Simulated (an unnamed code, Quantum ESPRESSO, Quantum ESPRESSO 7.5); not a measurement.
# STM maps of 1T-PdS2, 1 layer

Wanted: constant-height and constant-current maps of 1T-PdS2, 1 layer.

Main program and level: Quantum ESPRESSO 7.5; plane-wave DFT, PBE, GBRV ultrasoft pseudopotentials (geometry and cross-check by the unnamed code with PAW datasets; geometry under PBE).

## 1. Set-up

The cell holds 3 atoms: 2 S and 1 Pd. Cell: a = 3.550 Å, b = 3.550 Å, c = 18.178 Å, α = 90.0°, β = 90.0°, γ = 120.0°. It derives from PdS2. Vacuum lies along c.

## 2. Relaxation with the unnamed code

The geometry comes first, from a plane-wave PAW code, so that the later runs on this slab share one structure.

The input, input.yaml:

```yaml
crystal:
  lattice:
    - [3.55, 0.0, 0.0]
    - [-1.775, 3.0743901834, 0.0]
    - [0.0, 0.0, 18.1782632225]
  atoms:
    - { symbol: S, position: [0.6666666667, 0.3333333333, 0.4400860468] }
    - { symbol: Pd, position: [0.0, 0.0, 0.5] }
    - { symbol: S, position: [0.3333333333, 0.6666666667, 0.5599139532] }
kpoints:
  mp_grid: { grid: [12, 12, 1] }
hamiltonian:
  xc: pbe
scf:
  occupations: { method: fermi_dirac, width: 0.05 }
  convergence: { dr2_threshold: 1.0e-08 }
relax:
  f_tol: 0.02
output:
  write_potential: true
  write_density: true
  volumetric_format: npy
```

Command:

```sh
> dft run input.yaml --threads 2 --pin off --max-ram 4096MiB --backend cpu --events-out ev --progress --plain --runs-dir out
```

Numbers of over 12 decimals in the logs are rounded to 6 here.

Output:

```text
Engine: dft, aarch64-unknown-linux-gnu
Pseudopotentials: kind: paw
Pseudopotential: S, paw, valence charge 6, recommended cutoff 420 eV (normal), S.paw
Pseudopotential: Pd, paw, valence charge 18, recommended cutoff 420 eV (normal), Pd.paw
Functional definition: PBE
  parameter kappa = 0.804
  parameter beta = 0.066725
  exchange = pbe_x(kappa = kappa, mu = beta*pi^2/3)
  correlation = pbe_c(beta = beta)
Crystal: 3 atoms, lattice volume = 198.399 Å³
Basis set: ecut = 420 eV, 3835 PW (Γ), exchange–correlation on 48×48×250 points (8 copies of the dense FFT grid, shifted against one another)
Bands: 19, of which v1, the nominal top of the filled ones, is band 15 counted from 1 (14 counted from 0)
Symmetry: 12 space group operations
Space group: P-3m1 (ITA 164), of the structure as read, at distance tolerance 5.8e-5 Å
k-points: 19 of 144
Non-local potential: S, projectors of the file, l = 0: 2, l = 1: 2, l = 2: 2
Non-local potential: Pd, projectors of the file, l = 0: 2, l = 1: 2, l = 2: 2, l = 3: 1
PAW form: soft (Blöchl's): semilocal exchange-correlation on the pseudo side does not see the compensation charge
PAW one-centre angular grid: S, 110 points (default); XC on 64 Gauss nodes
PAW one-centre angular grid: Pd, 590 points (default); XC on 64 Gauss nodes
Initial density: superposition of atomic densities (neutral atoms: chi_scale 0, normalization atom), corrected by the library's trained network
Initial wavefunctions: pseudopotential atomic-orbital guess
Functional: x = pbe(κ = 0.804, μ = 0.219515), c = pbe(β = 0.066725)
SCF iter   1: F=—  HF=-8777.250092 eV  |F-HF|=—  |Δ(HF+E_count)|=         —  Δρ=2.59e-3  dr2=9.99e-3  ethr=1.77e-3  ⟨swp⟩=8.7  Hψ=2400  notcnv=0
preconditioner: auto → none  [insulator: Δε(μ)=1.081 eV  Ē_g=9.474 eV  σ=0.050 eV  W_gap=1.00  n_scr=10 (ndim 8)  ℏωp=12.4 eV  f_vac=0.692  D(μ)=0.00/eV (n_scr^D=0)  ε∞_Penn≈2.7]
SCF iter   2: F=—  HF=-8777.247280 eV  |F-HF|=—  |Δ(HF+E_count)|=   2.81e-3  Δρ=1.46e-3  dr2=3.86e-3  ethr=3.33e-5  ⟨swp⟩=2.3  Hψ=845  notcnv=0
SCF iter   3: F=—  HF=-8777.248305 eV  |F-HF|=—  |Δ(HF+E_count)|=   1.03e-3  Δρ=1.65e-3  dr2=8.14e-3  ethr=1.29e-5  ⟨swp⟩=2.0  Hψ=694  notcnv=0
SCF iter   4: F=—  HF=-8777.247028 eV  |F-HF|=—  |Δ(HF+E_count)|=   1.28e-3  Δρ=1.94e-4  dr2=9.82e-5  ethr=1.29e-5  ⟨swp⟩=2.0  Hψ=531  notcnv=0
SCF iter   5: F=—  HF=-8777.247108 eV  |F-HF|=—  |Δ(HF+E_count)|=   8.02e-5  Δρ=6.00e-5  dr2=4.70e-6  ethr=3.27e-7  ⟨swp⟩=2.0  Hψ=542  notcnv=0
SCF iter   6: F=—  HF=-8777.247100 eV  |F-HF|=—  |Δ(HF+E_count)|=   8.19e-6  Δρ=2.00e-5  dr2=1.52e-6  ethr=1.57e-8  ⟨swp⟩=2.2  Hψ=578  notcnv=0
SCF iter   7: F=—  HF=-8777.247100 eV  |F-HF|=—  |Δ(HF+E_count)|=   2.81e-7  Δρ=4.22e-6  dr2=4.82e-8  ethr=5.07e-9  ⟨swp⟩=2.1  Hψ=530  notcnv=0
SCF iter   8: F=-8777.247100 eV  HF=-8777.247100 eV  |F-HF|=4.03e-9  |Δ(HF+E_count)|=   1.32e-8  Δρ=1.32e-6  dr2=6.68e-9  ethr=3.33e-11  ⟨swp⟩=10.1  Hψ=2611  notcnv=0
SCF 1 converged in 8 iterations: F = -8777.247100 eV  dr2 = 6.68e-9
  greatest PAW one-centre occupation: 0.999 electrons in one spin orbital (limit 2), on the Pd atom at site 1 (counted from 0), in its partial waves of l = 0
relax step   1: F+E_penalty+E_count = -8777.24709982 eV  Δ(F+E_penalty+E_count) = +0.000e0 eV  max|allowed force component| = 1.781e0 eV/Å  Δτ_max = 0.0000 Å  (8 SCF iters, accepted)
Initial density: handed on by an earlier stage of this run
Initial wavefunctions: those handed on with the density
iter 1 solved again at ethr=1.02e-4 eV; its pass at ethr=3.10e-3 eV (dr2=3.07e-2 eV) is discarded
SCF iter   1: F=—  HF=-8777.516300 eV  |F-HF|=—  |Δ(HF+E_count)|=         —  Δρ=5.91e-3  dr2=3.37e-2  ethr=1.02e-4  ⟨swp⟩=2.0  Hψ=1938  notcnv=0
preconditioner: auto → none  [insulator: Δε(μ)=1.244 eV  Ē_g=8.998 eV  σ=0.050 eV  W_gap=1.00  n_scr=10 (ndim 8)  ℏωp=12.4 eV  f_vac=0.675  D(μ)=0.00/eV (n_scr^D=0)  ε∞_Penn≈2.9]
SCF iter   2: F=—  HF=-8777.516099 eV  |F-HF|=—  |Δ(HF+E_count)|=   2.01e-4  Δρ=4.40e-3  dr2=4.23e-2  ethr=1.02e-4  ⟨swp⟩=2.3  Hψ=631  notcnv=0
SCF iter   3: F=—  HF=-8777.513755 eV  |F-HF|=—  |Δ(HF+E_count)|=   2.34e-3  Δρ=3.09e-3  dr2=2.37e-2  ethr=1.02e-4  ⟨swp⟩=2.6  Hψ=626  notcnv=0
SCF iter   4: F=—  HF=-8777.510478 eV  |F-HF|=—  |Δ(HF+E_count)|=   3.28e-3  Δρ=1.04e-3  dr2=2.17e-3  ethr=7.91e-5  ⟨swp⟩=1.6  Hψ=499  notcnv=0
SCF iter   5: F=—  HF=-8777.510238 eV  |F-HF|=—  |Δ(HF+E_count)|=   2.40e-4  Δρ=1.59e-4  dr2=4.29e-5  ethr=7.22e-6  ⟨swp⟩=2.5  Hψ=525  notcnv=0
SCF iter   6: F=—  HF=-8777.510296 eV  |F-HF|=—  |Δ(HF+E_count)|=   5.77e-5  Δρ=3.10e-5  dr2=9.21e-7  ethr=1.43e-7  ⟨swp⟩=2.2  Hψ=570  notcnv=0
SCF iter   7: F=—  HF=-8777.510275 eV  |F-HF|=—  |Δ(HF+E_count)|=   2.08e-5  Δρ=8.19e-6  dr2=1.23e-7  ethr=3.07e-9  ⟨swp⟩=2.1  Hψ=625  notcnv=0
SCF iter   8: F=-8777.510275 eV  HF=-8777.510275 eV  |F-HF|=5.24e-10  |Δ(HF+E_count)|=   2.81e-9  Δρ=1.80e-6  dr2=2.07e-9  ethr=3.33e-11  ⟨swp⟩=7.9  Hψ=2656  notcnv=0
SCF 2 converged in 8 iterations: F = -8777.510275 eV  dr2 = 2.07e-9
relax step   2: F+E_penalty+E_count = -8777.51027482 eV  Δ(F+E_penalty+E_count) = -2.632e-1 eV  max|allowed force component| = 8.445e-2 eV/Å  Δτ_max = 0.1449 Å  (8 SCF iters, accepted)
SCF iter   1: F=—  HF=-8777.510941 eV  |F-HF|=—  |Δ(HF+E_count)|=         —  Δρ=3.24e-4  dr2=1.11e-4  ethr=3.48e-6  ⟨swp⟩=3.7  Hψ=1115  notcnv=0
preconditioner: auto → none  [insulator: Δε(μ)=1.250 eV  Ē_g=8.966 eV  σ=0.050 eV  W_gap=1.00  n_scr=10 (ndim 8)  ℏωp=12.4 eV  f_vac=0.676  D(μ)=0.00/eV (n_scr^D=0)  ε∞_Penn≈2.9]
SCF iter   2: F=—  HF=-8777.510948 eV  |F-HF|=—  |Δ(HF+E_count)|=   6.36e-6  Δρ=2.58e-4  dr2=1.63e-4  ethr=3.71e-7  ⟨swp⟩=2.6  Hψ=752  notcnv=0
SCF iter   3: F=—  HF=-8777.510932 eV  |F-HF|=—  |Δ(HF+E_count)|=   1.56e-5  Δρ=1.63e-4  dr2=5.89e-5  ethr=3.71e-7  ⟨swp⟩=2.2  Hψ=542  notcnv=0
SCF iter   4: F=—  HF=-8777.510981 eV  |F-HF|=—  |Δ(HF+E_count)|=   4.89e-5  Δρ=7.17e-5  dr2=1.01e-5  ethr=1.96e-7  ⟨swp⟩=1.0  Hψ=361  notcnv=0
SCF iter   5: F=—  HF=-8777.510969 eV  |F-HF|=—  |Δ(HF+E_count)|=   1.16e-5  Δρ=1.44e-5  dr2=3.95e-7  ethr=3.37e-8  ⟨swp⟩=2.2  Hψ=544  notcnv=0
SCF iter   6: F=—  HF=-8777.510951 eV  |F-HF|=—  |Δ(HF+E_count)|=   1.82e-5  Δρ=2.66e-6  dr2=9.29e-9  ethr=3.33e-11  ⟨swp⟩=8.3  Hψ=2756  notcnv=0
SCF iter   7: F=-8777.510951 eV  HF=-8777.510951 eV  |F-HF|=3.78e-10  |Δ(HF+E_count)|=  8.93e-10  Δρ=4.91e-7  dr2=4.96e-10  ethr=3.10e-11  ⟨swp⟩=6.4  Hψ=2231  notcnv=0
SCF 3 converged in 7 iterations: F = -8777.510951 eV  dr2 = 4.96e-10
relax step   3: F+E_penalty+E_count = -8777.51095133 eV  Δ(F+E_penalty+E_count) = -6.765e-4 eV  max|allowed force component| = 4.274e-4 eV/Å  Δτ_max = 0.0081 Å  (7 SCF iters, accepted)
NSCF: frozen V_eff on 19 k-points
the band table was solved once a step of the walk had ended and its energy, with any forces and stress, was formed, with the checks that follow a solve (2219 applications of the Hamiltonian). They found nothing against the state; the energy, forces and stress were not computed again (output.eigenvalues in the input reference)
SCF converged after 7 iterations
Free energy (F): -8777.510951 eV
Harris-Foulkes:  -8777.510951 eV  (|F-HF|=3.78e-10)
Internal energy: -8777.510950 eV  (E = F + TS)
E sigma→0 (E₀):  -8777.510951 eV
Entropy (-TS):   -0.000001 eV (-0.000 meV/atom)
Fermi energy:    -1.443063 eV
--- Per-component energies (eV) ---
  E_band       = -636.061223
  E_kinetic    = 722.180541
  E_local      = -18060.332794  (includes V_loc(G=0)·N_el)
  E_nonlocal   = 272.200885
  E_hartree    = 8575.446473
  E_xc         = -361.539893
  E_vxc        = -384.712489  (∫ρ·V_xc dr)
  E_paw        = -4948.799890  (= ΣΔE_a)
  E_vpaw       = -336.288266  (= ΣTr[D̂ρ^β])
  E_aug_tail   = 0.000211  (compensation charges beyond the density's cutoff)
  E_ewald      = 5023.333516
  E_smearing   = -0.000001  (= −TS)
  E_closure    = 0.000000  (closes the sum)
  Σ components = -8777.510951   (vs F -8777.510951, Δ=0.00e0)
--- Forces (eV/Å), atoms counted from 1 ---
  atom   1  S      0.00000000    -0.00000000     0.00042741
  atom   2  Pd     0.00000000     0.00000000     0.00000000
  atom   3  S     -0.00000000     0.00000000    -0.00042741
  max |Σ_I F_I| component: 2.31e-18 eV/Å
--- Band table (eV; the first three rows and the last of 19) ---
  k-point 0: bands = [... 11 lower, -2.9900, -2.6161, -2.0915, -2.0915, 0.4781, 0.4781, 3.5277, 3.8684]
  k-point 1: bands = [... 11 lower, -3.1705, -2.4960, -2.1696, -2.0987, 0.1201, 0.3916, 3.6860, 3.9917]
  k-point 2: bands = [... 11 lower, -3.5812, -2.3696, -2.2261, -2.1885, -0.5740, 0.2311, 4.0733, 4.2932]
  k-point 18: bands = [... 11 lower, -4.6541, -4.1219, -3.1164, -3.1164, -0.5022, -0.5022, 5.6992, 6.9271]
--- Relaxed structure (3 steps of the walk, 3 accepted, 0 SCFs on fresh bases) ---
  F+E_penalty+E_count = -8777.51095133 eV   max|allowed force component| = 4.274e-4 eV/Å
  atoms:
    - { symbol: S, position: [0.666667, 0.333333, 0.431670] }
    - { symbol: Pd, position: [0, 0, 0.5] }
    - { symbol: S, position: [0.333333, 0.666667, 0.568330] }
```

Wall time 5.1 s (2 threads of Arm Neoverse V2, shared host); peak memory 0.43 GiB.

Relaxation path:

```tsv
step	energy less that of the first step (eV)	largest force component (eV/Å)
1	0.0000	1.7808
2	-0.2632	0.0844
3	-0.2639	0.0004
```

The atoms that moved most (Å):

```tsv
atom	dx	dy	dz	length
S3	0.000	0.000	0.153	0.153
S1	0.000	0.000	-0.153	0.153
```

The relaxed structure:

```xyz
3
Lattice="3.5500 0.0000 0.0000 -1.7750 3.0744 0.0000 0.0000 0.0000 18.1783" Properties=species:S:1:pos:R:3
S     1.7750    1.0248    7.8470
Pd    0.0000    0.0000    9.0891
S     0.0000    2.0496   10.3312
```

The relaxation lowers the energy by 88 meV an atom.

Numbers from this step:

- free energy: -8777.5110 eV
- Fermi energy: -1.443 eV
- gap by band count: 1.252 eV
- symmetry operations: 12

[end of part 1 of 4]

[Logs are printed without paths, hosts, clocks, repeated set-up lines and the standing remarks that a program may print on its own settings, such as how far it seeks lower states.]

[Hosts, paths, dates, database ids (printed as entryN), source tags and the programs' standing remarks are cut or masked in the printed files.]

[Maps of the electrostatic potential energy from the unnamed code leave out the sawtooth potential of an applied field or a dipole correction, so their vacuum need not be flat; planar profiles and work functions include it.]
